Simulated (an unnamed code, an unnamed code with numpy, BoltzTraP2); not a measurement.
# RbAgBr2 (invented, alpha-NaFeO2 type): polar coupling, polarons and model mobilities

Estimate the carrier mobilities of RbAgBr2 (invented, alpha-NaFeO2 type) from masses, dielectric constants, phonons and deformation potentials. The cell was relaxed beforehand at this level; its volume lies 21.8 % under that of the starting entry.

Program: the unnamed code. Level of theory: DFT LDA, scalar-relativistic, plane waves, PAW. Results are calculated unless marked as measured.

Most raw output is cut from this account.

## Step 1: The structure

The structure is trigonal, space group R-3m (No. 166). The conventional cell has a = 4.287 Å, b = 4.287 Å, c = 21.082 Å, α = 90.00°, β = 90.00°, γ = 120.00°. Nearest to Rb lie 6 Br at 3.27 Å. Nearest to Ag lie 6 Br at 2.84 Å. Nearest to Br lie 3 Ag at 2.84 Å and 3 Rb at 3.27 Å. Farther neighbours and most contacts between anions are not listed.

## Step 2: Tighter thresholds

The runs that follow take small differences, which need a base closer to rest than an ordinary relaxation gives.

File input.yaml:

```yaml
crystal:
  lattice:
    - [2.1435778074, 1.2375952241, 7.0274800379]
    - [-2.1435778074, 1.2375952241, 7.0274800379]
    - [0.0, -2.4751904482, 7.0274800379]
  atoms:
    - { symbol: Rb, position: [1.0, 0.0, 0.0] }
    - { symbol: Ag, position: [0.5, 0.5, 0.5] }
    - { symbol: Br, position: [0.2322598203, 0.2322598203, 0.2322598203] }
    - { symbol: Br, position: [0.7677401797, 0.7677401797, 0.7677401797] }
kpoints:
  mp_grid: { grid: [9, 9, 9] }
hamiltonian:
  xc: lda
scf:
  occupations: { method: fixed }
output:
  forces: true
  stress: true
  eigenvalues: true
relax:
  adjacent_minimum: "off"
  f_tol: 0.001
  max_steps: 60
  cell: { stress_tol: 0.01 }
```

On the command line:

```
> dft run input.yaml --threads 2 --pin off --max-ram 5120MiB --backend cpu --events-out ev --progress --plain --runs-dir out
```

Elapsed: 6.3 s, on 2 threads of AMD EPYC 9R45, shared host; peak memory 0.57 GiB; 12 s of CPU time.

Little changed from the start: no atom moved by 0.005 Å and no cell edge by 0.1 %.

This step gave:

* free energy: -16020.4473 eV
* pressure: 8.91e-5 GPa
* energy per atom: -4005.1118 eV
* volume per atom: 27.97 Å³
* VBM k: 0.4444, 0.4444, 0.4444
* CBM k: 0, 0, 0
* gap on the ground-state mesh: 1.939 eV
* direct gap on the ground-state mesh: 2.094 eV

## Step 3: Effective masses

The curvature is taken from levels at small steps around each extremum, in 13 directions and at two step lengths.

File input.yaml:

```yaml
crystal:
  lattice:
    - [2.1439487859, 1.2378094087, 7.0274466578]
    - [-2.1439487859, 1.2378094087, 7.0274466578]
    - [0.0, -2.4756188173, 7.0274466578]
  atoms:
    - { symbol: Rb, position: [1.0, 0.0, 0.0] }
    - { symbol: Ag, position: [0.5, 0.5, 0.5] }
    - { symbol: Br, position: [0.2322672203, 0.2322672203, 0.2322672203] }
    - { symbol: Br, position: [0.7677327797, 0.7677327797, 0.7677327797] }
kpoints:
  mp_grid: { grid: [9, 9, 9] }
hamiltonian:
  xc: lda
scf:
  occupations: { method: gaussian, width: 0.01 }
  n_extra_bands: 10
output:
  eigenvalues: true
  eigenstates:
    kpoints:
      - [0.0, 0.0, 0.0]
      - [0.00272976, -0.00272976, 0.0]
      - [0.001576028, 0.001576028, -0.003152056]
      - [0.008947623, 0.008947623, 0.008947623]
      - [0.003044652, -0.000815812, -0.00222884]
      - [0.000815812, -0.003044652, 0.00222884]
      - [0.008257157, 0.004396693, 0.006326925]
      - [-0.004396693, -0.008257157, -0.006326925]
      [... 151 more points cut here ...]
checkpoint:
  read: start.run
  write: ck
  compress: false
  write_wavefunctions: false
  write_every: 100000
```

It took 4.6 s on 2 threads; peak memory 0.58 GiB; 8.9 s of CPU time.

This step gave:

- gap: 1.935 eV
- least direct gap at the extrema: 2.094 eV

Principal masses from central differences at 0.008 and 0.03 1/Å; none where several bands meet, where no mass tensor could be fitted or where the gap at the point is too small for a parabola. Band extrema:

```csv
band,point,k1,k2,k3,valleys in the zone,degeneracy,E - E_VBM (eV),direct gap there (eV),m1 (m_e),m2 (m_e),m3 (m_e),DOS mass of one valley (m_e),conductivity mass (m_e),non-parabolicity (1/eV)
conduction,Γ,0,0,0,1,1,1.935,2.094,0.257,0.257,0.282,0.265,0.265,-
valence,T,-0.5,-0.5,-0.5,1,2,0,3.255,-,-,-,-,-,-
valence,L,0,0,-0.5,3,1,-0.0398,4.316,0.496,1.58,7.7,1.82,1.08,-
```

The refined gap is 1.935 eV, 4 meV under the value on the ground-state mesh, which misses an extremum.

## Step 4: Deformation potentials

Levels of different cells share no zero. Differences between bands need none; single edges are taken against a deep semicore band.

This step: DFT LDA, scalar-relativistic, plane waves, PAW (unnamed code with numpy post-processing).

This step gave:

```yaml
modulus_for_uniform_scaling_voigt: 35.1 GPa
conduction_volume_potential: -3.775 eV, from the deepest semicore band
valence_volume_potential: -2.21 eV, from the deepest semicore band
longitudinal_constants: 43.6, 43.6, 45 GPa, along x, y and z of the run's Cartesian frame, ions relaxed
effective_acoustic_potentials: 3.91, 2.53 eV, electrons and holes, as the scattering model takes them: the volume part, with a shear part where a uniaxial potential or b and d were obtained; below cubic symmetry the r.m.s. over the strain directions that were run, each counted once
bulk_modulus: 35 GPa
volume_deformation_potential_of_the_gap: -1.565 eV, dE_gap/dlnV
pressure_coefficient_of_the_gap: 45.7 meV/GPa
```

Central differences at +-0.005; hydro per unit volume strain; mean over a degenerate set; potential at the nuclei: smooth potential under a Gaussian of 0.2 Å, mean over atoms; neither reference gives absolute potentials. Deformation, by row:

```csv
strain,band,point,kx (Å⁻¹),ky (Å⁻¹),kz (Å⁻¹),"dE/d(strain), from the electrostatic potential at the nuclei (eV)",the same from the deepest semicore band (eV),lowest branch less the mean (eV),highest branch less the mean (eV)
hydro,conduction,Γ,0,0,0,-,-3.775,-,-
hydro,valence,T,0,0,-0.447,-,-2.21,0,0
xx,conduction,Γ,0,0,0,-,-3.466,-,-
xx,valence,T,0,0,-0.447,-,-2.056,-1.922,1.922
zz,conduction,Γ,0,0,0,-,-4.314,-,-
zz,valence,T,0,0,-0.447,-,-2.216,0,0
```

One per cent more volume, by uniform scaling, moves the gap of 1.93 eV by -16 meV.

## Step 5: Zone-centre phonons and dielectric response

The response to fields and displacements at Γ gives ε∞, the Born charges and the optical modes.

This step: DFT LDA, scalar-relativistic, plane waves, PAW (unnamed code).

input.yaml, the sections that differ from step 3:

```yaml
scf:
  occupations: { method: fixed }
output:
  eigenvalues: true
phonons:
  method: dfpt
  dielectric: true
  rigid_motions: translations
# crystal, kpoints, hamiltonian: as in step 3
# checkpoint: removed
```

It took 3 min on 2 threads; peak memory 2.5 GiB.

Numbers from this step:

```
point group : -3m
```

ε∞:

```
4.25 0.00 0.00
0.00 4.25 0.00
0.00 0.00 3.75
```

ε₀ (ions relaxed, fixed cell):

```
8.06 0.00 0.00
0.00 8.06 0.00
0.00 0.00 6.95
```

Born charge (rows field, columns displacement) (e), principal values of the symmetric part by kind of site:

```csv
atom,atoms with these values,low,middle,high,mean
Rb1,1,1.06,1.06,1.56,1.23
Ag2,1,0.83,1.56,1.56,1.32
Br3,2,-1.31,-1.31,-1.20,-1.27
```

In full for Ag2:

```
1.56 0.00 0.00
0.00 1.56 0.00
0.00 0.00 0.83
```

Transverse modes. Infrared lines, with heights relative to the strongest:

```csv
position (cm⁻¹),label,"IR intensity ((D/A)^2/amu), degenerate modes summed, relative"
66,Eu,9.4
71,A2u,9.0
79,Eg,0.0
100,Eu,100
111,A2u,40
130,A1g,0.0
```

No LO-TO term; unit eigenvectors of the mass-weighted matrix. Modes at Γ, with each element's share of the kinetic energy:

```csv
mode,frequency (cm⁻¹),symmetry,Rb %,Ag %,Br %
1,0.0,-,24,31,45
2,0.0,-,24,31,45
3,0.0,-,24,31,45
4,65.6,Eu,38,59,3
5,65.6,Eu,38,59,3
6,70.9,A2u,7,69,24
7,78.8,Eg,0,0,100
8,78.8,Eg,0,0,100
9,100.5,Eu,38,11,51
10,100.5,Eu,38,11,51
11,111.1,A2u,69,0,31
12,130.1,A1g,0,0,100
```

Displacements in mode 4 (65.6 cm⁻¹), the largest set to 1:
```
Rb1 -0.27 -0.90  0.00
Ag2  0.30  1.00  0.00
Br3 -0.06 -0.19  0.00
Br4 -0.06 -0.19  0.00
```

Displacements in mode 10 (100.5 cm⁻¹), the largest set to 1:
```
Rb1  0.03  1.00  0.00
Ag2  0.01  0.47  0.00
Br3 -0.02 -0.85  0.00
Br4 -0.02 -0.85  0.00
```

The ions raise the dielectric constant from 4.08 to 7.69, as means over the axes. At Γ itself the modes leave out the LO-TO term; with it the longitudinal polar modes lie above their transverse partners.

## Step 6: Models fed with these numbers

The masses and dielectric data now enter closed formulas: Feynman's polaron for polar coupling, and, with the potentials and the stiffness, relaxation times for acoustic, polar and impurity scattering.

This step: DFT LDA, scalar-relativistic, plane waves, PAW (unnamed code with numpy post-processing).

Numbers from this step:

* electron hydrogenic level: 61 meV, effective-mass donor or acceptor, conductivity mass and static constant
* electron bohr radius: 15.4 Å

Parabolic valleys; elastic rates added, polar scattering with in-scattering (Rode's ladder). Electrons at 300 K, model:

```csv
n = N_ionised (cm^-3),mobility (cm²/Vs),|S| (uV/K),conductivity (S/cm),power factor (uW/cm K²)
1.00e15,95.1,933,0.0152,0.0133
1.00e16,94.3,736,0.151,0.0819
1.00e17,91,542,1.46,0.428
1.00e18,83.6,352,13.4,1.66
1.00e19,81.8,169,131,3.75
1.00e20,83.2,50,1330,3.3
```

Isotropic Froehlich model, one effective LO mode; binding, v, w, mass and radius near 0 K, while the mobility takes v and w at 300 K. Polarons, by row:

```csv
carrier,Froehlich alpha,alpha hw (meV),Feynman binding energy (meV),v,w,model mass v²/w² (band masses),radius (Å),Hellwarth mobility at 300 K (cm²/Vs)
electron,1.7,27.9,28.7,3.15,2.72,1.35,56.8,71.9
hole,5.07,83.1,91.1,4.07,2.06,3.89,9.91,2.54
```

300 K, model. Table of mobility, electron, mobility by carriers:

```csv
carriers (cm^-3),"mobility, electron, mobility (cm²/Vs)"
1.0e15,95.1
1.0e16,94.3
1.0e17,91
1.0e18,83.6
1.0e19,81.8
1.0e20,83.2
```

Models at n = N_ionised = 1e16 cm^-3; no intervalley or optical deformation scattering. Electron mobility against temperature; values in cm²/Vs:

```csv
temperature (K),Hellwarth polaron,acoustic,polar optical,impurity,total
100,186,25200,419,8090,347
150,118,13700,196,12600,181
200,93.1,8930,137,17600,131
300,71.9,4860,97.7,28500,94.3
400,61.6,3160,81.7,40500,78.6
500,55.2,2260,72.3,53400,69.1
700,47.1,1360,60.9,81400,57.2
```

Models at n = N_ionised = 1e16 cm^-3; no intervalley or optical deformation scattering. Hole mobility, Hellwarth polaron against temperature:

```csv
temperature (K),"hole mobility, Hellwarth polaron (cm²/Vs)"
100,4.78
150,3.28
200,2.85
300,2.54
400,2.39
500,2.28
700,2.11
```

Formulas: α = (e²/4πε₀ħ)(1/ε∞ − 1/ε₀)√(m/2ħω) with the density-of-states mass of one valley; Feynman's variational v and w at temperature (Ōsaka), with Hellwarth's mobility on the conductivity mass; acoustic rate ∝ D² kT g(E)/C; Brooks–Herring impurities; elastic rates added at each energy, and the polar term solved with its in-scattering on Rode's ladder of energies E ± ħω; hydrogenic level 13.6 eV · m/ε₀² on the conductivity mass. The relaxation-time rows were computed again from the same inputs, since a first pass had left out the in-scattering and read low.

The models took:

| Property | Result |
| --- | --- |
| masses from | DFT LDA, scalar-relativistic, plane waves, PAW  |
| coupling from | DFT LDA, scalar-relativistic, plane waves, PAW  |
| ε∞ | 4.084  |
| ε static | 7.688  |
| LO energy | 16.39 meV, effective (Hellwarth-Biaggio B) |
| longitudinal modulus | 44 GPa |
| potential reference | deepest semicore band  |
| electron DOS mass | 0.265 m_e, one valley and band |
| electron conductivity mass | 0.265 m_e |
| electron valleys or bands | 1  |
| electron deformation potential | 3.91 eV (0.5 at least) |
| hole DOS mass | 2.35 m_e, one valley and band |
| hole conductivity mass | 1.34 m_e |
| hole valleys or bands | 2  |

## Step 7: Summary of results

| Item | Value |
| --- | --- |
| electron polaron | α = 1.7, binding 28.7 meV, Hellwarth mobility (polar modes) 71.9 cm²/Vs at 300 K |
| hole polaron | α = 5.07, binding 91.1 meV, Hellwarth mobility (polar modes) 2.54 cm²/Vs at 300 K |
| electron mobility, model, 300 K, 1e17 cm⁻³ | 91 cm²/Vs |
| electron hydrogenic level | 61 meV, effective-mass donor or acceptor, conductivity mass and static constant |
| electron bohr radius | 15.4 Å |

In words: The relaxation-time mobilities include in-scattering, computed again from the inputs after a first pass without it. Both carriers couple with intermediate strength, and form large polarons of raised mass. No relaxation-time mobility is given for the hole: its polar coupling is too strong for a scattering picture. The continuum model cannot tell whether a carrier traps itself on a few atoms, as holes do in many halides and oxides. Two models stand side by side: the polaron model dresses the carrier and counts polar modes alone, while the relaxation-time model keeps the bare mass and adds acoustic and impurity scattering, so their mobilities need not agree. Hellwarth's formula also reads low where kT is well under the phonon energy, by about 3kT/2ħω. For electrons at 300 K and 1e16 cm⁻³ the polar optical scattering limits the model's mobility. These are closed-form models on parabolic, isotropic bands, good for trends. They leave out intervalley, optical deformation and piezoelectric scattering, so where polar coupling is weak the mobilities can be several times too high, for holes up to ten times. Semilocal functionals usually give gaps that are too small, and light masses that are too light along with them. Spin–orbit coupling is left out, which can shift and split bands of the heavier elements. The structure was built on a prototype and is not known to exist; its stability against other structures was not tested.

[Launcher and loader lines and one remark on files are left out of these logs.]

[Logs are printed without paths, hosts, clocks, repeated set-up lines and the standing remarks that a program may print on its own settings, such as how far it seeks lower states.]

[Hosts, paths, dates, database ids (printed as entryN), source tags and the programs' standing remarks are cut or masked in the printed files.]
